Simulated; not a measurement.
# ZnSe/BeTe: band offsets and transmission through a thin layer, part 2 of 5

Is the second crystal in ZnSe/BeTe a barrier for electrons, for holes, or both? The lead is ZnSe zinc blende(001) and the layer set into it BeTe zinc blende(001), on a common net of side 4.002 Å (-1.4 % and +0.0 % against typed lattice constants near PBE's). Layer spacings come from each crystal relaxed along the normal on that net, and the joins take bond lengths estimated from both crystals. The first steps treat the bulk crystals alone. PBEsol has lattice constants of its own, so the true strain differs.

PBEsol DFT, plane waves, PAW files (the session's first sound run).

So far. Step 3 (The bulk crystal and its band edges, strain -0.0001 …): The searched edges give 1.72 eV, as on the mesh.

### 4. Relaxing along the normal, strain -0.014, crystal ZnSe zinc blende(001)

System of this step: ZnSe. It takes space group I-4m2 (No. 119, tetragonal). The conventional cell has a = 4.002 Å, b = 4.002 Å, c = 5.796 Å, α = 90.00°, β = 90.00°, γ = 90.00°. Zn has 4 Se at 2.47 Å nearest. Nearest to Se lie 4 Zn at 2.47 Å. Farther neighbours and most contacts between anions are not listed.

The crystal is held to the common net and relaxed along the normal.

The input, input.yaml:

```yaml
crystal:
  lattice:
    - [4.002, 0.0, 0.0]
    - [0.0, 4.002, 0.0]
    - [0.0, 0.0, 5.7962221264]
  atoms:
    - { symbol: Zn, position: [0.0, 0.0, 0.0] }
    - { symbol: Se, position: [0.5, 0.0, 0.25] }
    - { symbol: Zn, position: [0.5, 0.5, 0.5] }
    - { symbol: Se, position: [0.0, 0.5, 0.75] }
kpoints:
  mp_grid: { grid: [6, 6, 4] }
scf:
  occupations: { method: fixed }
  max_iter: 120
hamiltonian:
  xc: pbesol
output: {}
relax:
  f_tol: 0.01
  max_steps: 40
  cell: { fix: [a, b, angles] }
```

On the command line:

```sh
dft run input.yaml --threads 4 --pin off --max-ram 10240MiB --backend cpu --events-out ev --progress --plain --runs-dir out
```

Numbers of over 12 decimals in the logs are rounded to 6 here.

Log:

```text
[...]
Crystal: 4 atoms, lattice volume = 92.832 Å³
Basis set: ecut = 420 eV, 1835 PW (Γ), exchange–correlation on 54×54×80 points (8 copies of the dense FFT grid, shifted against one another)
Bands: 34, of which v1, the nominal top of the filled ones, is band 28 counted from 1 (27 counted from 0)
Symmetry: 16 space group operations
[...]
k-points: 30 of 144 (time reversal used)
[...]
SCF iter   1: F=—  HF=-17412.880777 eV  |F-HF|=—  |Δ(HF+E_count)|=         —  Δρ=3.74e-3  dr2=1.32e-2  ethr=1.77e-3  ⟨swp⟩=4.9  Hψ=3761  notcnv=0  defer=108
[...]
SCF iter   7: F=-17412.876029 eV  HF=-17412.876029 eV  |F-HF|=3.71e-8  |Δ(HF+E_count)|=   1.23e-6  Δρ=6.98e-6  dr2=3.20e-8  ethr=1.79e-10  ⟨swp⟩=4.0  Hψ=3628  notcnv=0
SCF 1 converged in 7 iterations: F = -17412.876029 eV  dr2 = 3.20e-8
[...]
relax step   1: F+E_penalty+E_count = -17412.87602914 eV  Δ(F+E_penalty+E_count) = +0.000e0 eV  max|allowed force component| = 9.758e-17 eV/Å  Δτ_max = 0.0000 Å  P = -2.264 GPa  Ω = 92.832 Å³  fix = [a, b, alpha, beta, gamma]  reactions: a -1.942, b -1.942 GPa  (7 SCF iters, dr2 threshold 1.00e-7 eV, accepted)
Crystal: 4 atoms, lattice volume = 90.481 Å³
Basis set: ecut = 420 eV, 1787 PW (Γ), exchange–correlation on 54×54×80 points (8 copies of the dense FFT grid, shifted against one another)
[...]
SCF iter   6: F=-17412.903779 eV  HF=-17412.903779 eV  |F-HF|=4.20e-8  |Δ(HF+E_count)|=   1.07e-6  Δρ=9.39e-6  dr2=1.13e-7  ethr=7.14e-10  ⟨swp⟩=4.2  Hψ=3603  notcnv=0
SCF 2 converged in 6 iterations: F = -17412.903779 eV  dr2 = 1.13e-7
relax step   2: F+E_penalty+E_count = -17412.90377939 eV  Δ(F+E_penalty+E_count) = -2.775e-2 eV  max|allowed force component| = 4.380e-17 eV/Å  Δτ_max = 0.0000 Å  P = -0.763 GPa  Ω = 90.481 Å³  energy of the carried Pulay correction = +7.218e-4 eV  fix = [a, b, alpha, beta, gamma]  reactions: a -0.769, b -0.769 GPa  (6 SCF iters, dr2 threshold 4.00e-7 eV, accepted)
Crystal: 4 atoms, lattice volume = 89.662 Å³
Basis set: ecut = 420 eV, 1755 PW (Γ), exchange–correlation on 54×54×80 points (8 copies of the dense FFT grid, shifted against one another)
[...]
SCF iter   5: F=-17412.905879 eV  HF=-17412.905878 eV  |F-HF|=5.94e-8  |Δ(HF+E_count)|=   8.86e-7  Δρ=1.01e-5  dr2=1.03e-7  ethr=7.14e-10  ⟨swp⟩=5.0  Hψ=3968  notcnv=0
SCF 3 converged in 5 iterations: F = -17412.905879 eV  dr2 = 1.03e-7
relax step   3: F+E_penalty+E_count = -17412.90587853 eV  Δ(F+E_penalty+E_count) = -2.099e-3 eV  max|allowed force component| = 5.313e-17 eV/Å  Δτ_max = 0.0000 Å  P = -0.192 GPa  Ω = 89.662 Å³  energy of the carried Pulay correction = +9.775e-4 eV  fix = [a, b, alpha, beta, gamma]  reactions: a -0.305, b -0.305 GPa  (5 SCF iters, dr2 threshold 4.00e-7 eV, accepted)
[...]
SCF iter   7: F=-17412.904917 eV  HF=-17412.904917 eV  |F-HF|=2.55e-11  |Δ(HF+E_count)|=  4.26e-10  Δρ=1.51e-7  dr2=2.45e-11  ethr=1.00e-12  ⟨swp⟩=3.6  Hψ=3965  notcnv=0
SCF 4 converged in 7 iterations: F = -17412.904917 eV  dr2 = 2.45e-11
relax step   4: F+E_penalty+E_count = -17412.90491722 eV  Δ(F+E_penalty+E_count) = +9.613e-4 eV  max|allowed force component| = 5.052e-17 eV/Å  Δτ_max = 0.0000 Å  P = -0.194 GPa  Ω = 89.662 Å³  fix = [a, b, alpha, beta, gamma]  reactions: a -0.306, b -0.306 GPa  stress off target by 2.89e-2 GPa on what of the cell is left free  SCF on the basis re-selected at this cell (its energy is not comparable with the rows above)  (7 SCF iters)
[...]
SCF converged after 7 iterations
Free energy (F): -17412.904917 eV
[...]
Internal energy: -17412.904917 eV  (E = F + TS)
E sigma→0 (E₀):  -17412.904917 eV
Fermi energy:    6.882587 eV
[...]
--- Stress (GPa, compression-positive) ---
       -0.305804       0.000000       0.000000
        0.000000      -0.305804      -0.000000
        0.000000      -0.000000       0.028933
  P = ⅓ Tr σ = -0.1942 GPa (-1.942 kbar)
--- Relaxed structure (3 steps of the walk, 3 accepted, 1 SCFs on fresh bases) ---
[...]
cell:  # Å, volume = 89.6625 Å³
    - [4.002, 0, 0]
    - [0, 4.002, 0]
    - [0, 0, 5.598306]
  atoms:
    - { symbol: Zn, position: [0, 0, 0] }
    - { symbol: Se, position: [0.5, 0, 0.25] }
    - { symbol: Zn, position: [0.5, 0.5, 0.5] }
    - { symbol: Se, position: [0, 0.5, 0.75] }
```

Elapsed: 6.7 s, on 4 threads of Arm Neoverse V2, shared host; peak memory 0.39 GiB.

The steps of the relaxation:

| step | energy less that of the first step (eV) | largest force component (eV/Å) | pressure (GPa) | volume (Å³) |
| --- | --- | --- | --- | --- |
| 1 | 0.0000 | 0.0000 | -2.26 | 92.83 |
| 2 | -0.0278 | 0.0000 | -0.76 | 90.48 |
| 3 | -0.0299 | 0.0000 | -0.19 | 89.66 |
| 4* | -0.0289 | 0.0000 | -0.19 | 89.66 |

Relaxation steps marked * repeat the geometry before them on a plane-wave basis chosen anew for their cell, so energy and pressure can jump there.

Forces are held to the 16 operations that the run works with; a distortion that breaks them can't arise in this run.

| conventional cell, symmetrised | before | after | change |
| --- | --- | --- | --- |
| a (Å) | 4.002 | 4.002 | +0.0 % |
| b (Å) | 4.002 | 4.002 | +0.0 % |
| c (Å) | 5.796 | 5.598 | -3.4 % |
| volume (Å³/atom) | 23.21 | 22.42 | -3.4 % |

The relaxed structure:

```xyz
4
Lattice="4.0020 0.0000 0.0000 0.0000 4.0020 0.0000 0.0000 0.0000 5.5983" Properties=species:S:1:pos:R:3 pbc="T T T"
Zn    0.0000    0.0000    0.0000
Se    2.0010    0.0000    1.3996
Zn    2.0010    2.0010    2.7992
Se    0.0000    2.0010    4.1987
```

This step gave:

| Property | Result |
| --- | --- |
| free energy | -17412.9049 eV |
| Fermi energy | 6.883 eV |
| pressure | -0.1942 GPa |

### 5. The bulk crystal and its band edges, strain -0.014, crystal ZnSe zinc blende(001)

The band edges of the next crystal.

Edit input.yaml of step 4 so:

```diff
@@ -4,3 +4,3 @@
     - [0.0, 4.002, 0.0]
-    - [0.0, 0.0, 5.7962221264]
+    - [0.0, 0.0, 5.5983060704]
   atoms:
@@ -12,2 +12,3 @@
   mp_grid: { grid: [6, 6, 4] }
+  band_path: { path: [VBM, CBM], npoints: 24 }
 scf:
@@ -17,6 +18,7 @@
   xc: pbesol
-output: {}
-relax:
-  f_tol: 0.01
-  max_steps: 40
-  cell: { fix: [a, b, angles] }
+output:
+  eigenvalues: true
+checkpoint:
+  write: ZnSe.run
+  compress: false
+  write_wavefunctions: false
```

Log:

```text
[...]
Crystal: 4 atoms, lattice volume = 89.662 Å³
Basis set: ecut = 420 eV, 1755 PW (Γ)
Bands: 34, of which v1, the nominal top of the filled ones, is band 28 counted from 1 (27 counted from 0)
Symmetry: 16 space group operations
[...]
k-points: 30 of 144 (time reversal used)
[...]
SCF iter   1: F=—  HF=-17412.909777 eV  |F-HF|=—  |Δ(HF+E_count)|=         —  Δρ=3.88e-3  dr2=1.31e-2  ethr=1.77e-3  ⟨swp⟩=4.9  Hψ=3765  notcnv=0  defer=108
[...]
SCF iter   7: F=-17412.904966 eV  HF=-17412.904966 eV  |F-HF|=1.85e-8  |Δ(HF+E_count)|=   1.01e-6  Δρ=7.40e-6  dr2=3.48e-8  ethr=1.79e-10  ⟨swp⟩=7.8  Hψ=4308  notcnv=0
SCF 1 converged in 7 iterations: F = -17412.904966 eV  dr2 = 3.48e-8
[...]
SCF converged after 7 iterations
Free energy (F): -17412.904966 eV
[...]
Internal energy: -17412.904966 eV  (E = F + TS)
E sigma→0 (E₀):  -17412.904966 eV
Fermi energy:    6.882666 eV
[...]
--- Band table (eV; the first three rows and the last of 30) ---
  k-point 0: bands = [... 24 lower, 4.5567, 6.8431, 6.8431, 6.8827, 8.0823, 9.6347, 10.1659, 12.5945, ... 2 higher]
  k-point 1: bands = [... 24 lower, 4.8253, 5.5220, 6.3964, 6.3964, 9.5647, 9.8941, 10.4836, 11.8021, ... 2 higher]
  k-point 2: bands = [... 24 lower, 5.5332, 5.5332, 5.5332, 5.5332, 10.6490, 10.6490, 10.8235, 10.8235, ... 2 higher]
  k-point 29: bands = [... 24 lower, 4.0056, 4.0056, 4.0774, 4.0774, 12.2694, 12.2694, 12.5023, 12.5023, ... 2 higher]
```

The job ended after 7.5 s (4 threads; peak memory 0.37 GiB; 27 s of CPU time).

Numbers from this step:

| Quantity | Value |
| --- | --- |
| free energy | -17412.9050 eV |
| gap on the k-mesh | 1.200 eV |
| gap on path | 1.200 eV, by band count; negative where bands overlap |

Levels at VBM (eV): -6.64, -6.64, -6.64, -6.62, -6.38, -6.38, -6.25, -6.25, -6.20, -6.06, -4.83, -2.33, -2.33, -0.04, -0.04, 0.00, 1.20, 2.75, 3.28, 5.71, 5.72, 5.72.

The searched edges give 1.20 eV, as on the mesh.

### 6. T(E) of the stack, stack ZnSe 14 / BeTe 2, barrier thickness 3.14 Å

This step: PBEsol DFT, plane waves, PAW files; ballistic transmission by layer matching, the first crystal as both leads.

System of this step: ZnSe (14) / BeTe (2). The cell holds 16 atoms: 7 Zn, 7 Se, 1 Be and 1 Te. Cell: a = 4.002 Å, b = 4.002 Å, c = 22.295 Å, α = 90.0°, β = 90.0°, γ = 90.0°. Regions: 0: ZnSe, 14 atoms (7 Zn and 7 Se); 1: BeTe, 2 atoms (1 Be and 1 Te). The structure's axis is c.

The layer is set into the first crystal, whose middle serves as both leads. T(E) is solved over a window about the lead's gap, at the wavevectors (0, 0).

The input, input.yaml:

```yaml
crystal:
  lattice:
    - [4.002, 0.0, 0.0]
    - [0.0, 4.002, 0.0]
    - [0.0, 0.0, 22.2945217592]
  atoms:
    - { symbol: Zn, position: [0.0, 0.0, 0.0] }
    - { symbol: Se, position: [0.5, 0.0, 0.0627767006] }
    - { symbol: Zn, position: [0.5, 0.5, 0.1255534012] }
    - { symbol: Se, position: [0.0, 0.5, 0.1883301018] }
    - { symbol: Zn, position: [0.0, 0.0, 0.2511068024] }
    - { symbol: Se, position: [0.5, 0.0, 0.313883503] }
    - { symbol: Zn, position: [0.5, 0.5, 0.3766602036] }
    - { symbol: Se, position: [0.0, 0.5, 0.4394369042] }
    - { symbol: Zn, position: [0.0, 0.0, 0.5022136048] }
    - { symbol: Se, position: [0.5, 0.0, 0.5649903054] }
    - { symbol: Zn, position: [0.5, 0.5, 0.627767006] }
    - { symbol: Se, position: [0.0, 0.5, 0.6905437067] }
    - { symbol: Zn, position: [0.0, 0.0, 0.7533204073] }
    - { symbol: Se, position: [0.5, 0.0, 0.8160971079] }
    - { symbol: Be, position: [0.5, 0.5, 0.8591232986] }
    - { symbol: Te, position: [0.0, 0.5, 0.9214539239] }
kpoints:
  mp_grid: { grid: [6, 6, 1] }
scf:
  occupations: { method: fermi_dirac, width: 0.02585 }
  max_iter: 120
hamiltonian:
  xc: pbesol
output:
  eigenvalues: true
  transmission:
    leads: [[6, 8]]
    kpoints: [[0.0, 0.0]]
    e_range: [-2.1, 2.6]
    de: 0.06
  write_potential: true
  write_density: true
  volumetric_format: npy
```

Log:

```text
[...]
Crystal: 16 atoms, lattice volume = 357.069 Å³
Basis set: ecut = 420 eV, 6987 PW (Γ)
Bands: 129, of which v1, the nominal top of the filled ones, is band 107 counted from 1 (106 counted from 0)
Symmetry: 4 space group operations
[...]
k-points: 16 of 36
[...]
SCF iter   1: F=—  HF=-67937.594258 eV  |F-HF|=—  |Δ(HF+E_count)|=         —  Δρ=3.74e-3  dr2=5.68e-2  ethr=1.77e-3  ⟨swp⟩=7.0  Hψ=8368  notcnv=0  defer=66
[...]
SCF iter   9: F=-67937.575680 eV  HF=-67937.575680 eV  |F-HF|=3.04e-8  |Δ(HF+E_count)|=   5.43e-8  Δρ=3.67e-6  dr2=5.04e-8  ethr=4.67e-11  ⟨swp⟩=9.1  Hψ=9329  notcnv=0
SCF 1 converged in 9 iterations: F = -67937.575680 eV  dr2 = 5.04e-8
[...]
transmission: 4 of 30 steps passed
transmission: 8 of 30 steps passed
[...]
transmission: 30 of 30 steps passed
SCF converged after 9 iterations
Free energy (F): -67937.575680 eV
[...]
Internal energy: -67937.575680 eV  (E = F + TS)
E sigma→0 (E₀):  -67937.575680 eV
Fermi energy:    7.860622 eV
[...]
--- Band table (eV; the first three rows and the last of 16) ---
  k-point 0: bands = [... 103 lower, 6.6783, 6.9226, 7.1069, 7.3771, 8.3210, 9.1598, 9.7533, 9.7699, ... 18 higher]
  k-point 1: bands = [... 103 lower, 6.5401, 6.5766, 6.8414, 7.0034, 9.3669, 9.5913, 9.7256, 10.1170, ... 18 higher]
  k-point 2: bands = [... 103 lower, 6.2605, 6.3178, 6.3843, 6.6534, 9.5085, 9.7223, 9.8253, 10.0643, ... 18 higher]
  k-point 15: bands = [... 103 lower, 4.6036, 4.6651, 4.9086, 4.9325, 9.5490, 9.7800, 9.9375, 10.4084, ... 18 higher]
--- Transmission ---
  basis      : 137 plane waves across, 30 finite elements along
  points     : 1, as listed
  energies   : 79 from -2.100000 to 2.580000 eV about the Fermi level, 0.060000 eV apart; the leads are filled to 0.000000 eV, and channels, transmission and decay are at -0.000000 eV
  crystal 0  : Se1Zn1, at the sites [6, 8], period 2.7992 Å, over 19.59 Å; its Hamiltonian steps by up to 10.5 meV
    offset         : up to 0.0000 Å between an atom of the period and one for which it stands
    channels       : 0.000000e0 a spin
    conductance    : none, the energies end too early or step too widely for 300 K: set another output.transmission.e_range or a lower de, or, where they end at an eighth of basis.ecutwfc, a higher one
    slowest decay  : 0.0687 /Å at (0.0000, 0.0000)
  junction   : crystal 0 to crystal 0, 9.10 to 28.59 Å
    transmission   : 0.000000e0 a spin
[...]
```

It took 30 s on 4 threads; peak memory 1.4 GiB; 1.9 min of CPU time.

This step gave:

| Quantity | Value |
| --- | --- |
| free energy | -67937.5757 eV |
| Fermi energy | 7.861 eV |
| potential step in the lower lead | 10.5 meV |
| slowest decay in the lead, at its filling level | 0.0687 Å⁻¹ |

One spin. Transmission, mean over the listed wavevectors against energy, zero at the Fermi level:

| energy (eV) | transmission, mean over the listed wavevectors |
| --- | --- |
| -2.10 | 1.33 |
| -1.98 | 1.35 |
| -1.86 | 1.36 |
| -1.74 | 1.38 |
| -1.62 | 1.38 |
| -1.44 | 1.37 |
| -1.32 | 1.35 |
| -1.20 | 1.29 |
| -1.08 | 1.17 |
| -0.96 | 0.938 |
| -0.84 | 0 |
| -0.72 | 0 |
| -0.60 | 0 |
| -0.48 | 0 |
| -0.30 | 0 |
| -0.18 | 0 |
| -0.06 | 0 |
| 0.00 | 0 |
| 0.06 | 0 |
| 0.18 | 0 |
| 0.30 | 0.157 |
| 0.42 | 0.365 |
| 0.54 | 0.462 |
| 0.66 | 0.510 |
| 0.78 | 0.526 |
| 0.96 | 0.498 |
| 1.08 | 0.428 |
| 1.20 | 0.287 |
| 1.32 | 0.0734 |
| 1.44 | 0.0359 |
| 1.56 | 0.355 |
| 1.68 | 0.625 |
| 1.80 | 0.758 |
| 1.92 | 1.01 |
| 2.10 | 1.02 |
| 2.22 | 0.955 |
| 2.34 | 1.18 |
| 2.46 | 1.21 |
| 2.58 | 1.20 |

Lower lead, k parallel (0, 0); values up to 1.5 1/Å, a degenerate pair printed once or twice; energies at which all values exceed this have no row. Table of Im kz of the slowest decaying states by energy, zero at the Fermi level:

| energy (eV) | decay 1 (Å⁻¹) | decay 2 (Å⁻¹) | decay 3 (Å⁻¹) | decay 4 (Å⁻¹) |
| --- | --- | --- | --- | --- |
| -2.10 | 1.03 | 1.08 | 1.49 | 1.49 |
| -1.92 | 0.980 | 1.06 | 1.48 | 1.48 |
| -1.74 | 0.943 | 1.04 | 1.47 | 1.47 |
| -1.56 | 0.909 | 1.02 | 1.46 | 1.46 |
| -1.38 | 0.879 | 0.991 | 1.45 | 1.45 |
| -1.14 | 0.840 | 0.953 | 1.44 | 1.44 |
| -0.96 | 0.0644 | 0.0647 | 0.812 | 0.923 |
| -0.78 | 0.0593 | 0.172 | 0.173 | 0.785 |
| -0.60 | 0.0774 | 0.229 | 0.229 | 0.759 |
| -0.42 | 0.0843 | 0.270 | 0.270 | 0.732 |
| -0.24 | 0.0833 | 0.301 | 0.301 | 0.706 |
| -0.06 | 0.0741 | 0.327 | 0.327 | 0.679 |
| 0.00 | 0.0687 | 0.334 | 0.334 | 0.670 |
| 0.12 | 0.0527 | 0.347 | 0.347 | 0.652 |
| 0.36 | 0.369 | 0.369 | 0.614 | 0.667 |
| 0.54 | 0.382 | 0.382 | 0.584 | 0.626 |
| 0.72 | 0.392 | 0.392 | 0.551 | 0.584 |
| 0.90 | 0.400 | 0.400 | 0.511 | 0.543 |
| 1.08 | 0.406 | 0.406 | 0.462 | 0.504 |
| 1.26 | 0.403 | 0.410 | 0.410 | 0.467 |
| 1.44 | 0.330 | 0.413 | 0.413 | 0.427 |
| 1.62 | 0.235 | 0.384 | 0.414 | 0.414 |
| 1.86 | 0.316 | 0.413 | 0.413 | 1.25 |
| 2.04 | 0.252 | 0.410 | 0.410 | 1.23 |
| 2.22 | 0.160 | 0.406 | 0.406 | 1.22 |
| 2.40 | 0.400 | 0.400 | 1.21 | 1.21 |
| 2.58 | 0.393 | 0.393 | 1.19 | 1.19 |

Lower lead, k parallel (0, 0). The Re kz of states that move upwards by energy, zero at the Fermi level:

| energy (eV) | channel 1 (Å⁻¹) | channel 2 (Å⁻¹) | channel 3 (Å⁻¹) |
| --- | --- | --- | --- |
| -2.10 | -0.497 | -0.497 | -0.246 |
| -1.98 | -0.459 | -0.459 | -0.226 |
| -1.86 | -0.422 | -0.422 | -0.205 |
| -1.74 | -0.383 | -0.383 | -0.185 |
| -1.62 | -0.344 | -0.344 | -0.165 |
| -1.44 | -0.283 | -0.283 | -0.133 |
| -1.32 | -0.238 | -0.238 | -0.111 |
| -1.20 | -0.186 | -0.186 | -0.0878 |
| -1.08 | -0.121 | -0.121 | -0.0609 |
| -0.96 | -0.0185 | - | - |
| -0.84 | - | - | - |
| -0.72 | - | - | - |
| -0.60 | - | - | - |
| -0.48 | - | - | - |
| -0.30 | - | - | - |
| -0.18 | - | - | - |
| -0.06 | - | - | - |
| 0.00 | - | - | - |
| 0.06 | - | - | - |
| 0.18 | - | - | - |
| 0.30 | 0.0341 | - | - |
| 0.42 | 0.0669 | - | - |
| 0.54 | 0.0913 | - | - |
| 0.66 | 0.113 | - | - |
| 0.78 | 0.133 | - | - |
| 0.96 | 0.162 | - | - |
| 1.08 | 0.181 | - | - |
| 1.20 | 0.199 | - | - |
| 1.32 | 0.217 | - | - |
| 1.44 | 0.235 | - | - |
| 1.56 | 0.254 | - | - |
| 1.68 | 0.272 | - | - |
| 1.80 | 0.291 | - | - |
| 1.92 | -0.935 | 0.310 | - |
| 2.10 | -0.823 | 0.339 | - |
| 2.22 | -0.767 | 0.359 | - |
| 2.34 | -1.09 | -0.718 | 0.381 |
| 2.46 | -0.953 | -0.674 | 0.403 |
| 2.58 | -0.880 | -0.634 | 0.428 |

At the listed wavevectors the lead's channels close after -0.96 eV and open again at +0.30 eV (grid energies). At +0.50 eV, 0.2 eV over the upper of these grid energies, the mean transmission is 0.44, and at -1.16 eV it is 1.3. In the worse lead the potential repeats within 10 meV, which the program lets pass.

(Continued in part 3 of 5.)

[Logs are printed without paths, hosts, clocks, repeated set-up lines and the standing remarks that a program may print on its own settings, such as how far it seeks lower states.]

[Hosts, paths, dates, database ids (printed as entryN), source tags and the programs' standing remarks are cut or masked in the printed files.]
